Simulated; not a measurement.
# Quasiparticle gap of PtSe2/PtSe2 (1T bilayer)

Aim: the quasiparticle gap of PtSe2/PtSe2 (1T bilayer), starting from PBE.

Main program and level: unnamed code; PBE, then G0W0 on it, plane waves, PAW.

## Step 1: The starting structure

The cell holds 6 atoms: 2 Pt and 4 Se. Cell: a = 3.710 Å, b = 3.710 Å, c = 40.900 Å, α = 90.0°, β = 90.0°, γ = 120.0°. Regions: layer 1 (PtSe2), 3 atoms (1 Pt and 2 Se); layer 2 (PtSe2), 3 atoms (1 Pt and 2 Se). Vacuum lies along c.

The structure was relaxed with PBE-D3(BJ). The runs that relaxed it are not among those shown. Spin-orbit coupling is left out unless a step names it. The default PAW set here is soft_2. Its files were made with PBE. The Coulomb interaction is cut off across the vacuum.

## Step 2: Bands along the symmetry lines

The cheap functional maps the bands first; the places of the edges decide which points the dearer methods must see.

This step: DFT, PBE, plane waves, PAW.

input.yaml reads:

```yaml
crystal:
  lattice:
    - [3.7099653742, 0.0, 0.0]
    - [-1.8549826871, 3.2129242612, 0.0]
    - [0.0, 0.0, 40.9]
  atoms:
    - { symbol: Pt, position: [0.0, 0.0, 0.4243874778] }
    - { symbol: Se, position: [0.3333333333, 0.6666666667, 0.4566293747] }
    - { symbol: Se, position: [0.6666666667, 0.3333333333, 0.3920469516] }
    - { symbol: Pt, position: [0.6666666667, 0.3333333333, 0.5756125222] }
    - { symbol: Se, position: [0.0, 0.0, 0.6079530484] }
    - { symbol: Se, position: [0.3333333333, 0.6666666667, 0.5433706253] }
  periodic: [true, true, false]
kpoints:
  mp_grid: { grid: [6, 6, 1] }
  band_path:
    path:
      - [0, 0, 0]
      - [0.5, 0, 0]
      - [0.3333333333333, 0.3333333333333, 0]
      - [0, 0, 0]
    npoints: 10
hamiltonian:
  xc: pbe
scf:
  occupations: { method: fermi_dirac, width: 0.02 }
  n_extra_bands: 6
output:
  eigenvalues: true
  write_density: true
  write_potential: true
  elf: true
  volumetric_format: npy
```

Command:

```bash
> dft run input.yaml --threads 8 --pin off --max-ram 17510MiB --backend cpu --events-out ev --progress --plain --runs-dir out
```

Numbers of over 12 decimals in the logs are rounded to 6 here.

Log:

```text
scf.n_extra_bands = 6 over 50 filled bands (N_el = 100.0): the run solves 56 bands
Engine: dft, aarch64-unknown-linux-gnu
Pseudopotentials: kind: paw
Pseudopotential: Pt, paw, valence charge 18, recommended cutoff 420 eV (normal), Pt.paw
Pseudopotential: Se, paw, valence charge 16, recommended cutoff 420 eV (normal), Se.paw
Functional definition: PBE
  parameter kappa = 0.804
  parameter beta = 0.066725
  exchange = pbe_x(kappa = kappa, mu = beta*pi^2/3)
  correlation = pbe_c(beta = beta)
Crystal: 6 atoms, lattice volume = 487.521 Å³
Basis set: ecut = 420 eV, 9557 PW (Γ)
Bands: 56, of which v1, the nominal top of the filled ones, is band 50 counted from 1 (49 counted from 0)
Symmetry: 12 space group operations
Space group: P-3m1 (ITA 164), of the structure as read, at distance tolerance 7.9e-5 Å
k-points: 7 of 36
Non-local potential: Pt, projectors of the file, l = 0: 3, l = 1: 2, l = 2: 2, l = 3: 1
Non-local potential: Se, projectors of the file, l = 0: 2, l = 1: 2, l = 2: 3, l = 3: 1
PAW form: soft (Blöchl's): semilocal exchange-correlation on the pseudo side does not see the compensation charge
PAW one-centre angular grid: Pt, 590 points (default); XC on 64 Gauss nodes
PAW one-centre angular grid: Se, 590 points (default); XC on 64 Gauss nodes
Initial density: superposition of atomic densities (neutral atoms: chi_scale 0, normalization atom), corrected by the library's trained network
Initial wavefunctions: pseudopotential atomic-orbital guess
Functional: x = pbe(κ = 0.804, μ = 0.219515), c = pbe(β = 0.066725)
SCF iter   1: F=—  HF=-46924.672219 eV  |F-HF|=—  |Δ(HF+E_count)|=         —  Δρ=1.59e-3  dr2=4.21e-2  ethr=1.77e-3  ⟨swp⟩=12.3  Hψ=2062  notcnv=0
preconditioner: auto → Resta (q_TF=auto, 2.095 Å⁻¹)  ε∞=3.0  [insulator: Δε(μ)=1.205 eV  Ē_g=7.962 eV  σ=0.020 eV  W_gap=1.00  n_scr=80 (ndim 8)  ℏωp=11.2 eV  f_vac=0.709  D(μ)=0.00/eV (n_scr^D=0)  ε∞_Penn≈3.0  vacuum switching on, ρ_ref=4.6e-3 e/Å³]
SCF iter   2: F=—  HF=-46924.662746 eV  |F-HF|=—  |Δ(HF+E_count)|=   9.47e-3  Δρ=1.48e-3  dr2=7.15e-2  ethr=4.21e-5  ⟨swp⟩=4.0  Hψ=1013  notcnv=0  defer=14
SCF iter   3: F=—  HF=-46924.657463 eV  |F-HF|=—  |Δ(HF+E_count)|=   5.28e-3  Δρ=5.15e-4  dr2=3.87e-3  ethr=4.21e-5  ⟨swp⟩=2.7  Hψ=515  notcnv=0  defer=14
SCF iter   4: F=—  HF=-46924.657775 eV  |F-HF|=—  |Δ(HF+E_count)|=   3.12e-4  Δρ=4.16e-4  dr2=1.32e-3  ethr=3.87e-6  ⟨swp⟩=3.0  Hψ=660  notcnv=0  defer=14
SCF iter   5: F=—  HF=-46924.657654 eV  |F-HF|=—  |Δ(HF+E_count)|=   1.21e-4  Δρ=7.48e-5  dr2=2.77e-5  ethr=1.32e-6  ⟨swp⟩=3.0  Hψ=572  notcnv=0  defer=14
SCF iter   6: F=—  HF=-46924.657926 eV  |F-HF|=—  |Δ(HF+E_count)|=   2.72e-4  Δρ=3.03e-5  dr2=5.34e-6  ethr=2.77e-8  ⟨swp⟩=3.0  Hψ=849  notcnv=0  defer=14
SCF iter   7: F=—  HF=-46924.657934 eV  |F-HF|=—  |Δ(HF+E_count)|=   7.78e-6  Δρ=9.74e-6  dr2=8.39e-7  ethr=5.34e-9  ⟨swp⟩=3.0  Hψ=686  notcnv=0  defer=14
SCF iter   8: F=-46924.657935 eV  HF=-46924.657935 eV  |F-HF|=1.37e-7  |Δ(HF+E_count)|=   1.08e-6  Δρ=3.26e-6  dr2=4.31e-8  ethr=1.00e-10  ⟨swp⟩=12.6  Hψ=1755  notcnv=0
SCF 1 converged in 8 iterations: F = -46924.657935 eV  dr2 = 4.31e-8
  greatest PAW one-centre occupation: 1.000 electrons in one spin orbital (limit 2), on the Pt atom at site 3 (counted from 0), in its partial waves of l = 0
NSCF: frozen V_eff on 31 k-points
WARN: The output density's exchange-correlation potential varies sharply where the density is thin. Do not read a vacuum level from v_tot or v_xc, or from such a field of the output density. On a cell that repeats whose density bears no net charge and no dipole along the vacuum's axis use v_es (v_loc + v_h of the components); under efield.dipole_correction with no amplitude use v_es + v_field, which holds any externa [...]
SCF converged after 8 iterations
Free energy (F): -46924.657935 eV
Harris-Foulkes:  -46924.657935 eV  (|F-HF|=1.37e-7)
Internal energy: -46924.657935 eV  (E = F + TS)
E sigma→0 (E₀):  -46924.657935 eV
Fermi energy:    -4.734807 eV
--- Per-component energies (eV) ---
  E_band       = -3695.743613
  E_kinetic    = 1747.304597
  E_local      = -504120.400277  (includes V_loc(G=0)·N_el)
  E_nonlocal   = -1981.854395
  E_hartree    = 250681.393921
  E_xc         = -939.956895
  E_vxc        = -997.764343  (∫ρ·V_xc dr)
  E_paw        = -26555.343682  (= ΣΔE_a)
  E_vpaw       = 294.175700  (= ΣTr[D̂ρ^β])
  E_aug_tail   = -0.001967  (compensation charges beyond the density's cutoff)
  E_ewald      = 234244.200763
  E_smearing   = -0.000000  (= −TS)
  E_closure    = -0.000000  (closes the sum)
  Σ components = -46924.657935   (vs F -46924.657935, Δ=0.00e0)
--- Band table (eV; the first three rows and the last of 7) ---
  k-point 0: bands = [... 46 lower, -5.7248, -5.7248, -5.6526, -5.6526, -2.7693, -2.7693, -2.6558, -2.6558, ... 2 higher]
  k-point 1: bands = [... 46 lower, -5.8771, -5.7883, -5.7209, -5.3333, -4.1333, -3.9048, -3.0917, -2.9753, ... 2 higher]
  k-point 2: bands = [... 46 lower, -6.5460, -6.4921, -6.4707, -6.0700, -4.0864, -3.5731, -3.1548, -3.0170, ... 2 higher]
  k-point 6: bands = [... 46 lower, -6.8711, -6.6570, -6.6570, -6.4404, -4.0784, -3.9093, -3.9093, -3.6641, ... 2 higher]
```

Elapsed: 4.1 s, on 8 threads of Arm Neoverse V2, shared host; peak memory 1.5 GiB.

Numbers from this step:

```
filled bands                    : 50
gap                             : 0.8392 eV
valence top at                  : k = (0.100, 0.100, 0.000)
conduction bottom at            : k = (0.250, 0.000, 0.000)
least direct gap                : 1.024 eV
cell height                     : 40.9 Å
thickness between outer atoms   : 8.831 Å
ionisation potential (top face) : 5.305 eV
electron affinity (top face)    : 4.465 eV
```

The gap is indirect, with the least direct gap 0.18 eV higher.

The electronic bands at the labelled points (eV, zero at the top of the highest nominally filled band):

| point | band 47 | band 48 | band 49 | band 50 | band 51 | band 52 | band 53 | band 54 |
| --- | --- | --- | --- | --- | --- | --- | --- | --- |
| Γ | -0.42 | -0.42 | -0.35 | -0.35 | 2.54 | 2.54 | 2.65 | 2.65 |
| halfway | -0.80 | -0.76 | -0.70 | -0.34 | 0.84 | 1.32 | 2.12 | 2.24 |
| M | -2.21 | -2.15 | -2.01 | -1.61 | 1.89 | 2.23 | 2.25 | 2.40 |
| halfway | -1.81 | -1.49 | -1.41 | -1.23 | 1.43 | 1.63 | 1.77 | 2.04 |
| K | -1.57 | -1.35 | -1.35 | -1.14 | 1.23 | 1.40 | 1.40 | 1.64 |
| halfway | -1.21 | -0.97 | -0.59 | -0.21 | 1.23 | 1.34 | 1.48 | 1.74 |
| Γ | -0.42 | -0.42 | -0.35 | -0.35 | 2.54 | 2.54 | 2.65 | 2.65 |

Electrostatic potential energy in the ca plane at fractional y = 0.000, with atoms of Pt and Se within 0.2 Å of it. With pseudopotentials it is smooth inside the atoms' cores, unlike the true potential.

Values in eV, 6 rows by 16 columns, each cell a mean:
```
  0   0   0   0   0   0  -1  -5 -39 -32  -3  -1  -1  -2  -2 -15
  0   0   0   0   0   0  -1  -4 -15 -12  -4  -1  -1  -4  -4  -7
  0   0   0   0   0   0  -2  -8  -4  -5  -7  -1  -1  -7  -9  -8
  0   0   0   0   0   0  -2  -7  -5  -6  -6  -1  -1  -6  -8  -7
  0   0   0   0   0   0  -1  -4 -23 -19  -3  -1  -1  -3  -3  -9
  0   0   0   0   0   0  -1  -6 -41 -35  -3  -1  -1  -1  -2 -16
```
Columns run along c (16.0 Å, from fractional 0.21 to 0.60 of the cell; values clipped at the 3rd and 97th percentile), rows up along a (3.7 Å). Atoms in or near the plane, at fractional coordinates: Pt at (0.42, 0.00).

Valence density in the ca plane at fractional y = 0.000, with atoms of Pt and Se within 0.2 Å of it. It is the smooth field of the valence electrons, not physical close to the nuclei.

Ten steps, logarithmic in the rise over the least value, from '0' (0 e/Å³) to '9' (11 e/Å³), each cell a mean:
```
00000000000000000000137999631000000000001236
00000000000000000001135777431100000001111234
00000000000000000011223444322110000011222233
00000000000000000012222222222210000122333332
00000000000000000012332222233210000123333332
00000000000000000012232222232210000123333332
00000000000000000011223333322110000112222333
00000000000000000001224565422100000011112233
00000000000000000001136898631100000000011235
00000000000000000000247999731000000000001237
```
Columns run along c (16.0 Å, from fractional 0.21 to 0.60 of the cell), rows up along a (3.7 Å). Atoms in or near the plane, at fractional coordinates: Pt at (0.42, 0.00).

## Step 3: One-shot GW

Now the one-shot GW correction: screening in the RPA, then the self-energy of the levels asked for.

This step: G0W0 on PBE, plane waves, PAW.

input.yaml, the sections that differ from step 2:

```yaml
kpoints:
  mp_grid: { grid: [6, 6, 1] }
scf:
  occupations: { method: fixed }
  convergence: { dr2_threshold: 1.0e-10 }
gw:
  n_empty_bands: 719
  ecut_chi: 75.0
  qp_bands: [v2, c2]
  qp_kpoints: band_edges
  screening: { model: contour_deformation }
# crystal, hamiltonian: as in step 2
# output: removed
```

Log:

```text
[...]
Crystal: 6 atoms, lattice volume = 487.521 Å³
Basis set: ecut = 420 eV, 9557 PW (Γ)
Bands: 60, of which v1, the nominal top of the filled ones, is band 50 counted from 1 (49 counted from 0)
Symmetry: 12 space group operations
[...]
k-points: 7 of 36
[...]
SCF iter   1: F=—  HF=-46924.672987 eV  |F-HF|=—  |Δ(HF+E_count)|=         —  Δρ=1.57e-3  dr2=4.37e-2  ethr=1.77e-3  ⟨swp⟩=6.7  Hψ=1612  notcnv=0  defer=51
[...]
SCF iter  11: F=-46924.657935 eV  HF=-46924.657935 eV  |F-HF|=1.46e-10  |Δ(HF+E_count)|=  3.64e-10  Δρ=5.60e-8  dr2=4.82e-11  ethr=1.00e-12  ⟨swp⟩=22.0  Hψ=2499  notcnv=0
SCF 1 converged in 11 iterations: F = -46924.657935 eV  dr2 = 4.82e-11
[...]
NSCF: frozen V_eff on 7 k-points
WARN: eigensolver did not converge (k=1): 2 band(s) unlocked after 6 eigensolves, warm-restarted (20 sweeps on the last) at ethr=1.87e-11 eV (storage-precision floor; scheduled 1.00e-12 eV) (lowest unlocked band 772, counted from 0; max residual 2.21e-3 eV among the unlocked bands, 2.21e-3 eV over every band; other slots of this pass that fall short are told together in one closing line; warning suppressed until the next SCF loop or pass starts)
G₀W₀ screening: q 1/7
[... further progress lines ...]
SCF converged after 11 iterations
Free energy (F): -46924.657935 eV
[...]
Internal energy: -46924.657935 eV  (E = F + TS)
E sigma→0 (E₀):  -46924.657935 eV
Fermi energy:    -5.333358 eV
[...]
--- Band table (eV; the first three rows and the last of 7) ---
  k-point 0: bands = [... 46 lower, -5.7249, -5.7249, -5.6527, -5.6527, -2.7694, -2.7694, -2.6558, -2.6558, ... 6 higher]
  k-point 1: bands = [... 46 lower, -5.8771, -5.7883, -5.7210, -5.3334, -4.1333, -3.9049, -3.0918, -2.9753, ... 6 higher]
  k-point 2: bands = [... 46 lower, -6.5461, -6.4922, -6.4707, -6.0700, -4.0865, -3.5732, -3.1549, -3.0170, ... 6 higher]
  k-point 6: bands = [... 46 lower, -6.8712, -6.6570, -6.6570, -6.4405, -4.0785, -3.9094, -3.9094, -3.6642, ... 6 higher]
  ° read free of the cell's end (the report's vacuum.weakly_bound_levels)
--- G₀W₀: contour deformation, 7 samples at zero and on the imaginary axis and 1 off it, 36 q-points, 719 empty bands' worth ---
  eigenvalues of the whole cell's RPA ε∞ on this k-mesh (on a slab, of 1 + 4πα/V) = 1.2457, 5.9117, 5.9117; static W/v taken at q = 0 is 0.338014
  band pass: the eigensolver left bands unlocked in 1 slot; of largest residual, k=1: 1 band unlocked, the lowest band 773 (counted from 1), max residual 1.01e-4 eV over all its bands; `*` marks the rows of those k-points, and any row can be off: every row's sums read bands of every k-point
  gw.qp_kpoints: band_edges: 6 of 7 stored k-points solved, in 1 pass; an edge of the gap read off the rows below is read off those points alone
    valence top: of the k-points left out ik 3 came nearest to being solved in a further pass, in band 50 (counted from 1, as in the quasiparticle table): it holds the edge there only if its correction is more favourable than any solved in that band by at least 1.578 eV; those differ by 0.029 eV
    conduction bottom: of the k-points left out ik 3 came nearest to being solved in a further pass, in band 51 (counted from 1, as in the quasiparticle table): it holds the edge there only if its correction is more favourable than any solved in that band by at least 0.718 eV; those differ by 0.072 eV
    ik  band        ε_KS         Σx   Σc(E_QP)       V_xc       Z   E_QP_lin       E_QP  E_QP is
     0    49     -5.6527   -17.6883     1.3067   -16.1248  0.7149    -5.9122    -5.9096  root
     0    50     -5.6527   -17.6883     1.3067   -16.1248  0.7149    -5.9122    -5.9096  root
     0    51     -2.7694   -16.9136    -3.0358   -20.4131  0.6847    -2.2909    -2.3057  root
     0    52     -2.7694   -16.9136    -3.0358   -20.4131  0.6847    -2.2909    -2.3057  root
     1    49     -5.7210   -19.4807     1.7257   -17.4972  0.7146    -5.9815    -5.9789  root *
     1    50     -5.3334   -18.7122     1.4762   -16.9950  0.7145    -5.5764    -5.5743  root *
     1    51     -4.1333   -16.0996    -2.4917   -18.9831  0.7242    -3.7359    -3.7416  root *
     1    52     -3.9049   -16.2136    -2.6673   -19.3091  0.7185    -3.4687    -3.4768  root *
     2    49     -6.4707   -20.7724     2.5097   -17.9651  0.6887    -6.7722    -6.7682  root
     2    50     -6.0700   -20.7081     2.2089   -18.2377  0.7024    -6.3347    -6.3315  root
     2    51     -4.0865   -16.5150    -2.6306   -19.5560  0.7195    -3.6696    -3.6761  root
     2    52     -3.5732   -16.4287    -2.8465   -19.7041  0.7039    -3.1338    -3.1443  root
     4    49     -5.8968   -20.1769     2.1234   -17.7643  0.7056    -6.1899    -6.1860  root
     4    50     -5.5122   -19.6209     1.7140   -17.6635  0.7137    -5.7577    -5.7556  root
     4    51     -4.0703   -15.5929    -2.7319   -18.7190  0.7210    -3.6701    -3.6761  root
     4    52     -3.9676   -15.3631    -2.7926   -18.5645  0.7178    -3.5519    -3.5589  root
     5    49     -6.4046   -22.6201     2.8206   -19.5172  0.6949    -6.6911    -6.6870  root
     5    50     -6.2106   -22.3242     2.5778   -19.4874  0.7018    -6.4729    -6.4696  root
     5    51     -4.0069   -15.8125    -2.7436   -18.9590  0.7174    -3.5974    -3.6040  root
     5    52     -3.8558   -15.8166    -2.8523   -19.0876  0.7122    -3.4292    -3.4371  root
     6    49     -6.6570   -25.2108     3.4968   -21.4471  0.6866    -6.9277    -6.9240  root
     6    50     -6.4405   -24.9028     3.1973   -21.4733  0.6949    -6.6752    -6.6727  root
     6    51     -4.0785   -16.3355    -2.8852   -19.6678  0.7154    -3.6231    -3.6314  root
     6    52     -3.9094   -15.7806    -2.9758   -19.1830  0.7123    -3.4748    -3.4829  root
```

Wall time 6.1 min (8 threads); peak memory 11 GiB.

Numbers from this step:

* bands summed: 769
* plane waves in the screening matrix: 747
* q-points in the mesh: 36
* G0W0 gap on the mesh: 1.833 eV
* k of the valence top: 0, 0.1667, 0
* k of the conduction bottom: 0, 0.1667, 0
* starting gap on the mesh: 1.200 eV
* Z at the valence top: 0.7145
* Z at the conduction bottom: 0.7242
* least direct G0W0 gap on the computed points: 1.833 eV

The gap on the mesh goes from 1.20 eV to 1.83 eV, a correction of +0.63 eV. Between the two edge states, bare exchange in place of the xc potential would open the gap by 4.60 eV, and correlation takes back 3.97 eV. The start differs from the 0.84 eV found before because this mesh misses an edge.

Limits: finite bands, cutoff and mesh; coarse mesh for a sheet; no spin polarisation; d states lean on the start; no spin-orbit coupling. v1 is the top filled band, c1 the lowest empty one. Levels before and after the correction, in eV, zero at the valence-band top of each column:

|  | conduction bottom | valence top |
| --- | --- | --- |
| Kohn-Sham | 1.20 | 0.00 |
| G0W0 | 1.83 | 0.00 |

|  | level | occupation | energy (eV) |
| --- | --- | --- | --- |
| Kohn-Sham | (0 0.167 0) v2 | 2 | -0.388 |
| Kohn-Sham | (0 0.167 0) v1 | 2 | 0.000 |
| Kohn-Sham | (0 0.167 0) c1 | 0 | 1.200 |
| Kohn-Sham | (0 0.167 0) c2 | 0 | 1.428 |
| G0W0 | (0 0.167 0) v2 | 2 | -0.405 |
| G0W0 | (0 0.167 0) v1 | 2 | 0.000 |
| G0W0 | (0 0.167 0) c1 | 0 | 1.833 |
| G0W0 | (0 0.167 0) c2 | 0 | 2.098 |

(Continued in part 2 of 2.)

[Paths, hosts, dates, memory and timing lines, banners, echoed tables and standing remarks are left out of the program output.]

[Logs are printed without paths, hosts, clocks, repeated set-up lines and the standing remarks that a program may print on its own settings, such as how far it seeks lower states.]

[Runs of the session that timed out or met a known fault of the program may be left out.]

[Cells called generated may have been cut or substituted from an entry of the Crystallography Open Database or the Materials Project.]

[Hosts, paths, dates, database ids (printed as entryN), source tags and the programs' standing remarks are cut or masked in the printed files.]
